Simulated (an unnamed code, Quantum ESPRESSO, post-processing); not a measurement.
# Al2O2, 1 layer in a field-effect set-up, part 6 of 7

How rigid are the bands of Al2O2, 1 layer under field-effect doping?

Quantum ESPRESSO 7.5; plane-wave DFT, PBE, GBRV ultrasoft pseudopotentials; geometry by the unnamed code with PAW datasets.

So far. Step 14 (Bands along a path: charge -0.0456 e against a gate): Along this path the valence top lies at K and the conduction bottom at M.

### 16. Ground state: charge -0.0913 e against a gate

g3.in reads:

```
&control
  prefix = 'g3'
  outdir = './out'
  pseudo_dir = './pseudo'
  calculation = 'scf'
  tprnfor = .true.
  tefield = .true.
  dipfield = .true.
  gate = .true.
/
&system
  ibrav = 0
  nat = 4
  ntyp = 2
  ecutwfc = 40
  ecutrho = 200
  occupations = 'smearing'
  smearing = 'fd'
  degauss = 0.004
  edir = 3
  emaxpos = 0.210468
  eopreg = 0.01
  eamp = 0.0
  zgate = 0.222468
  block = .true.
  block_1 = 0.145755
  block_2 = 0.299181
  block_height = 2.0
  tot_charge = -0.0913
  nbnd = 15
/
&electrons
  conv_thr = 1e-07
  mixing_beta = 0.4
  electron_maxstep = 120
  mixing_mode = 'local-TF'
  startingpot = 'file'
/
ATOMIC_SPECIES
  O   15.9990  o_pbe_v1.2.uspp.F.UPF
  Al  26.9815  al_pbe_v1.uspp.F.UPF
CELL_PARAMETERS angstrom
  2.96592489609764 0.00000000000000 0.00000000000000
  -1.48296244804882 2.56856630573727 0.00000000000000
  0.00000000000000 0.00000000000000 26.07114263470000
ATOMIC_POSITIONS crystal
  O   0.333333333333 0.666666666667 0.424304947849
  Al  -0.000000000000 -0.000000000000 0.449719284111
  Al  0.000000000000 -0.000000000000 0.550280710080
  O   0.333333333333 0.666666666667 0.575695057960
K_POINTS automatic
  12 12 1 0 0 0
```

Run with:

```bash
> cp -r out/g2.save out/g3.save
> OMP_NUM_THREADS=1 mpirun -n 2 pw.x -nk 2 -in g3.in > g3.out
```

What it wrote:

```text
[banner, memory and clock lines left out]
Program PWSCF v.7.5 starts
[...]
Message from routine setup:
[...]
number of electrons       =        18.09
     number of Kohn-Sham states=           15
     kinetic-energy cutoff     =      40.0000  Ry
     charge density cutoff     =     200.0000  Ry
[...]
number of k points=    19  Fermi-Dirac smearing, width (Ry)=  0.0040
[...]
Dense  grid:    64217 G-vectors     FFT dimensions: (  25,  25, 225)
[...]
The initial density is read from file :
[...]
negative rho (up, down):  4.805E-04 0.000E+00
[...]
Starting wfcs are   16 randomized atomic wfcs
[...]
negative rho (up, down):  3.630E-03 0.000E+00
[...]
estimated scf accuracy    <       0.09575275 Ry
[...]
negative rho (up, down):  1.305E-02 0.000E+00
[...]
estimated scf accuracy    <       0.06014227 Ry
[...]
negative rho (up, down):  9.930E-03 0.000E+00
[...]
estimated scf accuracy    <       0.00325067 Ry
[...]
negative rho (up, down):  6.690E-03 0.000E+00
[...]
estimated scf accuracy    <       0.00193397 Ry
[...]
negative rho (up, down):  4.346E-03 0.000E+00
[...]
estimated scf accuracy    <       0.00078984 Ry
[...]
negative rho (up, down):  2.918E-03 0.000E+00
[...]
estimated scf accuracy    <       0.00029500 Ry
[...]
negative rho (up, down):  1.330E-03 0.000E+00
[...]
estimated scf accuracy    <       0.00012285 Ry
[...]
negative rho (up, down):  1.050E-03 0.000E+00
[...]
estimated scf accuracy    <       0.00001872 Ry
[...]
negative rho (up, down):  6.394E-04 0.000E+00
[...]
estimated scf accuracy    <       0.00000759 Ry
[...]
negative rho (up, down):  5.548E-04 0.000E+00
[...]
estimated scf accuracy    <       0.00000344 Ry
[...]
negative rho (up, down):  5.094E-04 0.000E+00
[...]
estimated scf accuracy    <       0.00000080 Ry
[...]
negative rho (up, down):  4.969E-04 0.000E+00
[...]
estimated scf accuracy    <       0.00000012 Ry
[...]
negative rho (up, down):  4.867E-04 0.000E+00
[...]
Total length         48.7746 bohr
[...]
estimated scf accuracy    <       0.00000011 Ry
[...]
negative rho (up, down):  4.594E-04 0.000E+00
[...]
Computed dipole along edir(3) :
[...]
Dipole               -0.7986 Ry au,         -2.0298 Debye
        Dipole field         -0.0075 Ry au,
        Potential amp.        0.7304 Ry
        Total length         48.7746 bohr
[...]
the Fermi energy is     0.3289 ev
!    total energy              =     -84.58992710 Ry
     estimated scf accuracy    <       0.00000004 Ry
     smearing contrib. (-TS)   =      -0.00052758 Ry
     internal energy E=F+TS    =     -84.58939952 Ry
[...]
one-electron contribution =    -734.22172627 Ry
     hartree contribution      =     373.77898334 Ry
     xc contribution           =     -23.51577688 Ry
     ewald contribution        =     306.65600609 Ry
     electric field correction =       0.00597951 Ry
     gate field correction     =      -7.29286530 Ry
     convergence has been achieved in  14 iterations
     negative rho (up, down):  4.594E-04 0.000E+00
[...]
Total force =     0.053114     Total SCF correction =     0.000253
[...]
```

This step gave:

| Quantity | Value |
| --- | --- |
| Fermi energy | 0.3289 eV |

### 17. Valence density

g3.rho.in reads:

```
&inputpp
  prefix = 'g3'
  outdir = './out'
  filplot = 'g3.rho.dat'
  plot_num = 0
/
```

Run with:

```bash
> OMP_NUM_THREADS=1 mpirun -n 2 pp.x -in g3.rho.in > g3.rho.out
```

This step gave:

```
electrons by integration : 18.09 e
```

### 18. Electrostatic potential

g3.pot.in reads:

```
&inputpp
  prefix = 'g3'
  outdir = './out'
  filplot = 'g3.pot.dat'
  plot_num = 11
/
```

Run with:

```bash
> OMP_NUM_THREADS=1 mpirun -n 2 pp.x -in g3.pot.in > g3.pot.out
```

Each curve counts from the Fermi level of its own run.

The potential energy (2.0×10¹³ electrons per cm²) oscillates, so the rows of the table below give means over windows of 1 Å about each position, cut where the curve ends. Its maxima inside the range that stand out by 2 % of the span (Å: eV): 5.4: 30.9, 13.1: 0.723. Its minima: 11.2: -17.0, 14.8: -16.9.

The runs together. The potential energy by z; means over each step:

```csv
z (Å),2.0×10¹³ electrons per cm² (eV),6.0×10¹³ electrons per cm² (eV),1.20×10¹⁴ electrons per cm² (eV)
0,3.68,3.62,3.66
1,3.68,3.62,3.66
2,3.68,3.62,3.66
3,3.68,3.62,3.66
4,19.3,19.2,19.2
5,30.9,30.8,30.8
6,29.4,26.5,22.6
7,29.6,26.9,23.4
8,7.43,5.52,3.11
9,3.03,1.82,0.435
10,2.16,1.56,0.966
11,-11.7,-12.0,-12.3
12,-11.4,-11.5,-11.6
13,-0.453,-0.510,-0.521
14,-10.3,-10.4,-10.4
15,-12.7,-12.7,-12.7
16,2.10,2.04,2.07
17,3.63,3.57,3.60
18,3.68,3.62,3.65
19,3.68,3.62,3.66
20,3.68,3.62,3.66
21,3.68,3.62,3.66
22,3.68,3.62,3.66
23,3.68,3.62,3.66
24,3.68,3.62,3.66
25,3.68,3.62,3.66
```

### 19. Bands along a path: charge -0.0913 e against a gate

g3.bands.in reads:

```
&control
  prefix = 'g3.bands'
  outdir = './out'
  pseudo_dir = './pseudo'
  calculation = 'bands'
  tefield = .true.
  dipfield = .true.
  gate = .true.
/
&system
  ibrav = 0
  nat = 4
  ntyp = 2
  ecutwfc = 40
  ecutrho = 200
  occupations = 'smearing'
  smearing = 'fd'
  degauss = 0.004
  edir = 3
  emaxpos = 0.210468
  eopreg = 0.01
  eamp = 0.0
  zgate = 0.222468
  block = .true.
  block_1 = 0.145755
  block_2 = 0.299181
  block_height = 2.0
  tot_charge = -0.0913
  nbnd = 15
/
&electrons
  conv_thr = 1e-07
  mixing_beta = 0.4
  electron_maxstep = 120
  mixing_mode = 'local-TF'
/
ATOMIC_SPECIES
  O   15.9990  o_pbe_v1.2.uspp.F.UPF
  Al  26.9815  al_pbe_v1.uspp.F.UPF
CELL_PARAMETERS angstrom
  2.96592489609764 0.00000000000000 0.00000000000000
  -1.48296244804882 2.56856630573727 0.00000000000000
  0.00000000000000 0.00000000000000 26.07114263470000
ATOMIC_POSITIONS crystal
  O   0.333333333333 0.666666666667 0.424304947849
  Al  -0.000000000000 -0.000000000000 0.449719284111
  Al  0.000000000000 -0.000000000000 0.550280710080
  O   0.333333333333 0.666666666667 0.575695057960
K_POINTS crystal_b
4
  0.0000000000 0.0000000000 0.0000000000 14
  0.5000000000 0.0000000000 0.0000000000 14
  0.3333333333 0.3333333333 0.0000000000 14
  0.0000000000 0.0000000000 0.0000000000 1
```

Run with:

```bash
> cp -r out/g3.save out/g3.bands.save
> cp out/g3.xml out/g3.bands.xml
> OMP_NUM_THREADS=1 mpirun -n 2 pw.x -nk 2 -in g3.bands.in > g3.bands.out
```

What it wrote:

```text
[banner, memory and clock lines left out]
Program PWSCF v.7.5 starts
[citation notice left out]

[...]
Message from routine setup:
[...]
bravais-lattice index     =            0
     lattice parameter (alat)  =       5.6048  a.u.
     unit-cell volume          =    1340.3172 (a.u.)^3
     number of atoms/cell      =            4
     number of atomic types    =            2
     number of electrons       =        18.09
     number of Kohn-Sham states=           15
     kinetic-energy cutoff     =      40.0000  Ry
     charge density cutoff     =     200.0000  Ry
     Exchange-correlation= SLA  PW   PBE  PBE
                           (   1   4   3   4   0   0   0)

[...]
PseudoPot. # 1 for O  read from file:
     ./pseudo/o_pbe_v1.2.uspp.F.UPF
     Pseudo is Ultrasoft + core correction, Zval =  6.0
     Generated by new atomic code, or converted to UPF format
     Using radial grid of  737 points,  5 beta functions with:
                l(1) =   0
                l(2) =   0
                l(3) =   1
                l(4) =   1
                l(5) =   2
     Q(r) pseudized with  8 coefficients,  rinner =    0.900   0.900   0.900
                                                       0.900   0.900

     PseudoPot. # 2 for Al read from file:
     ./pseudo/al_pbe_v1.uspp.F.UPF
     Pseudo is Ultrasoft + core correction, Zval =  3.0
     Generated by new atomic code, or converted to UPF format
     Using radial grid of  893 points,  3 beta functions with:
                l(1) =   0
                l(2) =   1
                l(3) =   2
     Q(r) pseudized with  8 coefficients,  rinner =    0.900   0.900   0.900
                                                       0.900   0.900

     atomic species   valence    mass     pseudopotential
     O                 6.00    15.99900     O ( 1.00)
     Al                3.00    26.98150     Al( 1.00)

      6 Sym. Ops. (no inversion) found

                                    s                        frac. trans.

      isym =  1     identity

 cryst.   s( 1) = (     1          0          0      )
                  (     0          1          0      )
                  (     0          0          1      )

 cart.    s( 1) = (  1.0000000 -0.0000000  0.0000000 )
                  (  0.0000000  1.0000000  0.0000000 )
                  (  0.0000000  0.0000000  1.0000000 )

      isym =  2     120 deg rotation - cryst. axis [0,0,1]

 cryst.   s( 2) = (     0          1          0      )
                  (    -1         -1          0      )
                  (     0          0          1      )

 cart.    s( 2) = ( -0.5000000 -0.8660254  0.0000000 )
                  (  0.8660254 -0.5000000  0.0000000 )
                  (  0.0000000  0.0000000  1.0000000 )

      isym =  3     120 deg rotation - cryst. axis [0,0,-1]

 cryst.   s( 3) = (    -1         -1          0      )
                  (     1          0          0      )
                  (     0          0          1      )

 cart.    s( 3) = ( -0.5000000  0.8660254  0.0000000 )
                  ( -0.8660254 -0.5000000  0.0000000 )
                  (  0.0000000  0.0000000  1.0000000 )

      isym =  4     inv. 180 deg rotation - cart. axis [1,0,0]

 cryst.   s( 4) = (    -1          0          0      )
                  (     1          1          0      )
                  (     0          0          1      )

 cart.    s( 4) = ( -1.0000000  0.0000000  0.0000000 )
                  (  0.0000000  1.0000000  0.0000000 )
                  (  0.0000000  0.0000000  1.0000000 )

      isym =  5     inv. 180 deg rotation - cryst. axis [0,1,0]

 cryst.   s( 5) = (     1          1          0      )
                  (     0         -1          0      )
                  (     0          0          1      )

 cart.    s( 5) = (  0.5000000  0.8660254  0.0000000 )
                  (  0.8660254 -0.5000000  0.0000000 )
                  (  0.0000000  0.0000000  1.0000000 )

      isym =  6     inv. 180 deg rotation - cryst. axis [1,1,0]

 cryst.   s( 6) = (     0         -1          0      )
                  (    -1          0          0      )
                  (     0          0          1      )

 cart.    s( 6) = (  0.5000000 -0.8660254  0.0000000 )
                  ( -0.8660254 -0.5000000  0.0000000 )
                  (  0.0000000  0.0000000  1.0000000 )

[...]
number of k points=    43  Fermi-Dirac smearing, width (Ry)=  0.0040
[...]
Dense  grid:    64217 G-vectors     FFT dimensions: (  25,  25, 225)

     Smooth grid:    45895 G-vectors     FFT dimensions: (  24,  24, 200)

     Adding charged plate to compensate the charge of the system - add_gatefield
     see PRB 89, 245406 (2014), works only for 2D systems perpendicular to z
                                i.e. 3rd lattice vector is (0,0,c)

        prefactor of the potential in [Ha a.u.]:    -0.021086
               position of the gate within cell:     0.22247
         ion-gate + gate-gate contribution to the total energy:    -7.292865
                         gate-gate contribution:     0.015808

        Adding potential to prevent charge spilling into region of the gate
        Potential is linearly increased and decreased within the first/last eopreg of block_size
        block_size =  0.15343 in units of unit cell length
        block_height =  2.00000 in Ry

     The potential is recalculated from file :
     ./out/g3.bands.save/charge-density

     negative rho (up, down):  4.594E-04 0.000E+00

     Adding external electric field

     Computed dipole along edir(3) :
        Elec. dipole         -1.8048 Ry au,         -4.5874 Debye
        Ion. dipole          -1.8123 Ry au,         -4.6064 Debye
        Dipole               -0.7986 Ry au,         -2.0298 Debye
        Dipole field         -0.0075 Ry au,

        Potential amp.        0.7304 Ry
        Total length         48.7746 bohr

     Starting wfcs are   16 randomized atomic wfcs

     Band Structure Calculation
     Davidson diagonalization with overlap

     Computing kpt #:     1  of    22 on this pool

     Computing kpt #:     2  of    22 on this pool

     Computing kpt #:     3  of    22 on this pool

     Computing kpt #:     4  of    22 on this pool

     Computing kpt #:     5  of    22 on this pool

     Computing kpt #:     6  of    22 on this pool

     Computing kpt #:     7  of    22 on this pool

     Computing kpt #:     8  of    22 on this pool

     Computing kpt #:     9  of    22 on this pool

     Computing kpt #:    10  of    22 on this pool

     Computing kpt #:    11  of    22 on this pool

     Computing kpt #:    12  of    22 on this pool

     Computing kpt #:    13  of    22 on this pool

     Computing kpt #:    14  of    22 on this pool

     Computing kpt #:    15  of    22 on this pool

     Computing kpt #:    16  of    22 on this pool

     Computing kpt #:    17  of    22 on this pool

     Computing kpt #:    18  of    22 on this pool

     Computing kpt #:    19  of    22 on this pool

     Computing kpt #:    20  of    22 on this pool

     Computing kpt #:    21  of    22 on this pool

     Computing kpt #:    22  of    22 on this pool

     ethr =  5.53E-10,  avg # of iterations = 55.1

     End of band structure calculation

          k = 0.0000 0.0000 0.0000 (  5775 PWs)   bands (ev):

   -22.1099 -21.5142  -8.7432  -6.7235  -6.0735  -6.0735  -5.4792  -5.4792
    -3.6619   0.1256   1.8420   3.2129   3.6829   4.0752   4.7816

          k = 0.0357 0.0206 0.0000 (  5759 PWs)   bands (ev):

   -22.0998 -21.5041  -8.7262  -6.7121  -6.1390  -6.0830  -5.5432  -5.4886
    -3.6253   0.1844   1.8737   3.2488   3.7161   4.1080   4.8102

[...]
```

Read from the output:

* valence top, on the run's zero: -1.086 eV
* conduction bottom, on the run's zero: 0.1256 eV
* gap by band count: 1.212 eV

Band numbers count within the set of bands kept for display. The electronic bands at the labelled points (eV, zero at the Fermi level; # counts the bands kept):

```csv
point,#3,#4,#5,#6,#7,#8,#9,#10
Γ,-6.40,-5.81,-5.81,-3.99,-0.20,1.51,2.88,3.35
halfway,-6.76,-6.45,-6.16,-3.12,1.64,2.65,3.56,4.42
M,-6.62,-6.49,-5.75,-2.27,-0.16,2.90,5.11,5.25
halfway,-7.24,-6.49,-5.66,-1.96,0.15,3.62,4.39,5.54
K,-8.40,-6.35,-5.56,-1.41,0.10,2.98,4.33,5.85
halfway,-7.11,-6.51,-6.29,-2.93,2.17,3.05,3.41,4.51
Γ,-6.40,-5.81,-5.81,-3.99,-0.20,1.51,2.88,3.35
```

An edge by band count lies at the Fermi level or within reach of the smearing, so that band is partly filled.

Along this path the valence top lies at K and the conduction bottom at Γ.

### 20. Induced charge

The planar mean oscillates, so the rows of the table below give means over windows of 0.5 Å about each position, cut where the curve ends. Its maxima inside the range that stand out by 2 % of the span (Å: e/Å³): 10.31: 0.00738, 11.24: 0.00296, 12.51: 0.00336, 14.48: 5.4e-4. Its minima: 10.89: 9.5e-4, 11.70: -0.00229, 13.56: -7.6e-4.

The planar mean by z; means over each step:

z (Å), planar mean (e/Å³) and a bar from the least value:
```
      6.5    0.00000 ##
      7.0    0.00000 ##
      7.5    0.00004 ##
      8.0    0.00027 ###
      8.5    0.00079 ######
      9.0    0.00172 ##########
      9.5    0.00350 ##################
     10.0    0.00624 ##############################
     10.5    0.00570 ############################
     11.0    0.00203 ###########
     11.5   -0.00029 #
     12.0   -0.00029 #
     12.5    0.00300 ################
     13.0    0.00148 #########
     13.5   -0.00050 
     14.0   -0.00014 ##
     14.5    0.00040 ####
     15.0    0.00001 ##
     15.5   -0.00005 ##
     16.0    0.00000 ##
     16.5    0.00003 ##
     17.0    0.00002 ##
     17.5    0.00001 ##
     18.0    0.00001 ##
     18.5    0.00000 ##
     19.0    0.00000 ##
     19.5    0.00000 ##
```

Table of running integral, electrons below z by z:

z (Å), running integral, electrons below z (e/Å²) and a bar from the least value:
```
        7     0.0000 
        8     0.0001 
        9     0.0010 ###
       10     0.0049 ############
       11     0.0096 ########################
       12     0.0096 ########################
       13     0.0120 ##############################
       14     0.0118 #############################
       15     0.0120 ##############################
       16     0.0119 ##############################
       17     0.0120 ##############################
       18     0.0120 ##############################
       19     0.0120 ##############################
       20     0.0120 ##############################
       21     0.0120 ##############################
       22     0.0120 ##############################
       23     0.0120 ##############################
       24     0.0120 ##############################
       25     0.0120 ##############################
```

(Continued in part 7 of 7.)

[Logs are printed without paths, hosts, clocks, repeated set-up lines and the standing remarks that a program may print on its own settings, such as how far it seeks lower states.]

[Hosts, paths, dates, database ids (printed as entryN), source tags and the programs' standing remarks are cut or masked in the printed files.]

[Maps of the electrostatic potential energy from the unnamed code leave out the sawtooth potential of an applied field or a dipole correction, so their vacuum need not be flat; planar profiles and work functions include it.]
